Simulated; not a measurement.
# Simulated STM of Rh(110) with every third atom of each close-packed row removed, part 4 of 4

What would an STM show on Rh(110) with every third atom of each close-packed row removed at several biases?

Plane-wave DFT, PBE-D3(BJ), built-in PAW (the session's first sound run).

So far, work function, upper face (eV): step 2 (relaxing the slab, PBE D3(BJ)) 4.51; step 3 (band densities for the images, PBE D3(BJ)) 4.52; step 4 (another functional: hamiltonian.xc = "rpbe") 4.35; step 5 (another functional: hamiltonian.xc = "lda") 4.89.

**6. A changed input**

This step: plane-wave DFT, PBE-D3(BJ), built-in PAW; Tersoff-Hamann images.

A run with a changed input: it repeats the earlier run that gave the images with kpoints.mp_grid.grid from [16, 8, 1] to [4, 2, 1]; its output block differs too.

Input file input.yaml:

```yaml
crystal:
  lattice:
    - [3.8, 0.0, 0.0]
    - [0.0, 8.0610173055, 0.0]
    - [0.0, 0.0, 22.374011537]
  atoms:
    - { symbol: Rh, position: [0.0, 1.7e-09, 0.3799050513] }
    - { symbol: Rh, position: [0.0, 0.3333333317, 0.3799050513] }
    - { symbol: Rh, position: [0.0, 0.6666666667, 0.3799050513] }
    - { symbol: Rh, position: [0.5, 0.1666666667, 0.4399525256] }
    - { symbol: Rh, position: [0.5, 0.5000000017, 0.4399525256] }
    - { symbol: Rh, position: [0.5, 0.8333333317, 0.4399525256] }
    - { symbol: Rh, position: [0.0, -0.0013173906, 0.4978499853] }
    - { symbol: Rh, position: [0.0, 0.3346507239, 0.4978499853] }
    - { symbol: Rh, position: [0.0, 0.6666666667, 0.5003383047] }
    - { symbol: Rh, position: [0.5, 0.1666666667, 0.5617399645] }
    - { symbol: Rh, position: [0.5, 0.5025244542, 0.5594394396] }
    - { symbol: Rh, position: [0.5, 0.8308088792, 0.5594394396] }
    - { symbol: Rh, position: [0.0, 0.0004429549, 0.6132044285] }
    - { symbol: Rh, position: [0.0, 0.3328903784, 0.6132044285] }
kpoints:
  mp_grid: { grid: [4, 2, 1] }
hamiltonian:
  xc: pbe
  dispersion: d3bj
scf:
  occupations: { method: fermi_dirac, width: 0.05 }
  convergence: { dr2_threshold: 1.0e-09 }
  n_extra_bands: 28
efield:
  axis: 3
  dipole_correction: true
  ramp_position: 0.97
  ramp_width: 0.06
output:
  band_densities: [{ e_range: [-0.5, 0] }, { e_range: [0, 0.5] }]
  write_potential: true
  write_density: true
  volumetric_format: npy
```

Command:

```sh
dft run input.yaml --threads 4 --pin off --max-ram 12288MiB --backend cpu --events-out ev --progress --plain --runs-dir out
```

Numbers of over 12 decimals in the logs are rounded to 6 here.

What it wrote:

```text
[...]
Crystal: 14 atoms, lattice volume = 685.358 Å³
Basis set: ecut = 420 eV, 13413 PW (Γ)
Bands: 147, of which v1, the nominal top of the filled ones, is band 119 counted from 1 (118 counted from 0)
Symmetry: 4 space group operations
[...]
k-points: 6 of 8
[...]
SCF iter   1: F=—  HF=-89636.040392 eV  |F-HF|=—  |Δ(HF+E_count)|=         —  Δρ=9.17e-3  dr2=1.06e0  ethr=1.77e-3  p=-0.005 e·Å  D=-1.29e-3 V/Å  ΔV_dip=0.03 eV  dr2_dipole=2.76e-2  V_vac-E_F(+/−)=4.50/4.47 eV  ⟨swp⟩=7.7  Hψ=3566  notcnv=0  defer=35
[...]
SCF iter  14: F=-89636.018840 eV  HF=-89636.018840 eV  |F-HF|=8.73e-10  |Δ(HF+E_count)|=   4.13e-9  Δρ=1.46e-7  dr2=2.57e-10  ethr=1.00e-12  p=0.012 e·Å  D=3.16e-3 V/Å  ΔV_dip=-0.07 eV  dr2_dipole=3.25e-12  V_vac-E_F(+/−)=4.55/4.62 eV  ⟨swp⟩=3.5  Hψ=1662  notcnv=0
SCF 1 converged in 14 iterations: F = -89636.018840 eV  dr2 = 2.57e-10
[...]
SCF converged after 14 iterations
Free energy (F): -89636.018840 eV
[...]
Internal energy: -89635.726812 eV  (E = F + TS)
E sigma→0 (E₀):  -89635.872826 eV
Entropy (-TS):   -0.292028 eV (-20.859 meV/atom)
Fermi energy:    2.961230 eV
Dipole field:    D = 0.003158 V/Å  (p = 0.011962 e·Å, saw-weighted, corrected)
Work function:   Φ+ = 4.5486 eV   Φ− = 4.6193 eV
[...]
--- Band table (eV; the first three rows and the last of 6) ---
  k-point 0: bands = [... 115 lower, 2.8890, 2.8931, 2.9375, 2.9632, 3.1016, 3.2341, 3.2424, 3.2455, ... 24 higher]
  k-point 1: bands = [... 115 lower, 2.7515, 2.8677, 2.9433, 2.9649, 3.0391, 3.0580, 3.2520, 3.3118, ... 24 higher]
  k-point 2: bands = [... 115 lower, 2.7841, 2.8232, 2.8639, 2.9100, 2.9470, 3.0037, 3.0273, 3.1219, ... 24 higher]
  k-point 5: bands = [... 115 lower, 2.5563, 2.5680, 2.8602, 2.9460, 2.9553, 3.0451, 3.2404, 3.5387, ... 24 higher]
--- Band densities, each state counted as filled ---
  window                                       electrons  max residual (eV)  cut levels
  e_range: [-0.5, 0]                           14.750000             4.1e-6           0
  e_range: [0, 0.5]                            11.000000             2.9e-5           0
```

The job ended after 15 s (4 threads of Intel Xeon Platinum 8488C (Sapphire Rapids), shared host; peak memory 1.9 GiB; 55 s of CPU time).

| quantity | this run | earlier run | difference |
| --- | --- | --- | --- |
| work function, upper face (eV) | 4.549 | 4.519 | 0.029 |
| work function, lower face (eV) | 4.619 | 4.565 | 0.055 |
| dipole along the normal (e·Å) | 0.01196 | 0.007686 | 0.0043 |
| decay constant at -0.5 V (Å⁻¹) | 1.201 | 1.188 | 0.014 |
| corrugation at -0.5 V, setpoint from 3 Å (Å) | 0.7963 | 0.7184 | 0.078 |
| decay constant at +0.5 V (Å⁻¹) | 1.231 | 1.200 | 0.031 |
| corrugation at +0.5 V, setpoint from 3 Å (Å) | 1.290 | 1.403 | -0.11 |

What moves beyond 0.01 in its unit (for the dipole 0.5 % and 5e-5 e·Å, for corrugations under 0.1 Å a tenth of their size): dipole along the normal (+0.00428 e·Å), corrugation at +0.5 V, setpoint from 3 Å (-0.112 Å), corrugation at -0.5 V, setpoint from 3 Å (+0.0779 Å), work function, lower face (+0.0546 eV) and decay constant at +0.5 V (+0.0313 Å⁻¹), among others.

The change shows in the results, which are not taken further.

**7. The same run with other settings**

Another changed input: it repeats the earlier run that gave the images with crystal.symmetry to detect: false, kpoints.mp_grid.grid from [16, 8, 1] to [24, 12, 1] and basis.ecutwfc to 58.8 Ry; its output block differs too.

Changes to input.yaml since step 6:

```diff
@@ -20,4 +20,5 @@
     - { symbol: Rh, position: [0.0, 0.3328903784, 0.6132044285] }
+  symmetry: { detect: false }
 kpoints:
-  mp_grid: { grid: [4, 2, 1] }
+  mp_grid: { grid: [24, 12, 1] }
 hamiltonian:
@@ -39 +40,3 @@
   volumetric_format: npy
+basis:
+  ecutwfc: "58.8 Ry"
```

What it wrote:

```text
scf.n_extra_bands = 28 over 119 filled bands (N_el = 238.0): the run solves 147 bands
Engine: dft, x86_64-unknown-linux-gnu
Pseudopotentials: kind: paw
Pseudopotential: Rh, paw, valence charge 17, recommended cutoff 420 eV (normal), Rh.paw
Functional definition: PBE
  parameter kappa = 0.804
  parameter beta = 0.066725
  exchange = pbe_x(kappa = kappa, mu = beta*pi^2/3)
  correlation = pbe_c(beta = beta)
name one with --spill-dir DIR, on a local disk that has 2.24 GiB free on top of a fifth of its size, which is kept free (a 1 TiB disk: 207.04 GiB free)
with nothing else changed it takes a maximum of at least 12.14 GiB, with nothing to spare, and 13.36 GiB leaves up to a tenth: --max-ram 13.36GiB where that set the maximum, else more of the term that did, and with no share typed, where 13.36 GiB is over 0.88 of the host's memory or its container's limit, a share of 0.88 or more that holds the maximum too (--max-ram-frac F), where one does; The budget is ten eleventh [...]
```

Run time: 2.1 s. Hardware: 4 threads; peak memory 0.56 GiB.

The program refused the input before any cycle.

**8. What came out**

```json
{"work function": "4.52 eV", "filled states, sample bias -0.1 V, setpoint the mean density at 3 Å": "corrugation 1.0 Å, highest 1.3 Å off the nearest upper atom (Rh)", "filled states, sample bias -0.1 V, setpoint the mean density at 5 Å": "corrugation 0.82 Å, highest 1.3 Å off the nearest upper atom (Rh)", "filled states, sample bias -0.5 V, setpoint the mean density at 3 Å": "corrugation 0.72 Å, highest over Rh", "filled states, sample bias -0.5 V, setpoint the mean density at 5 Å": "corrugation 0.41 Å, highest 1.3 Å off the nearest upper atom (Rh)", "filled states, sample bias -1 V, setpoint the mean density at 3 Å": "corrugation 0.78 Å, highest over Rh", "filled states, sample bias -1 V, setpoint the mean density at 5 Å": "corrugation 0.47 Å, highest 1.3 Å off the nearest upper atom (Rh)", "empty states, sample bias +0.1 V, setpoint the mean density at 3 Å": "corrugation 1.1 Å, highest 0.8 Å off the nearest upper atom (Rh)", "empty states, sample bias +0.1 V, setpoint the mean density at 5 Å": "corrugation 0.80 Å, highest over Rh", "empty states, sample bias +0.5 V, setpoint the mean density at 3 Å": "corrugation 1.4 Å, highest over Rh", "empty states, sample bias +0.5 V, setpoint the mean density at 5 Å": "corrugation 0.82 Å, highest 1.3 Å off the nearest upper atom (Rh)", "empty states, sample bias +1 V, setpoint the mean density at 3 Å": "corrugation 1.3 Å, highest over Rh", "empty states, sample bias +1 V, setpoint the mean density at 5 Å": "corrugation 0.64 Å, highest 1.3 Å off the nearest upper atom (Rh)"}
```

What this shows: The bright spots lie over a site between the upper atoms or, by bias and height, over Rh in the filled states and over a point to the side of Rh or, by bias and height, over Rh or, by bias and height, over a site between the upper atoms in the empty states, with corrugations from 0.41 to 1.4 Å. Between 3 and 5 Å the density falls as exp(−2κz) with κ from 1.02 to 1.21 Å⁻¹, so the current drops by a factor of 7.8 to 11 per ångström. Windows of 0.1 eV or less hold few states of the mesh, so their images are sensitive to sampling. The Tersoff-Hamann model takes an s-wave tip and leaves out forces between tip and sample. The in-plane cell was held at the value typed in, not relaxed. Spin-orbit coupling is left out, which matters for the bands of elements this heavy.

[Logs are printed without paths, hosts, clocks, repeated set-up lines and the standing remarks that a program may print on its own settings, such as how far it seeks lower states.]

[Hosts, paths, dates, database ids (printed as entryN), source tags and the programs' standing remarks are cut or masked in the printed files.]
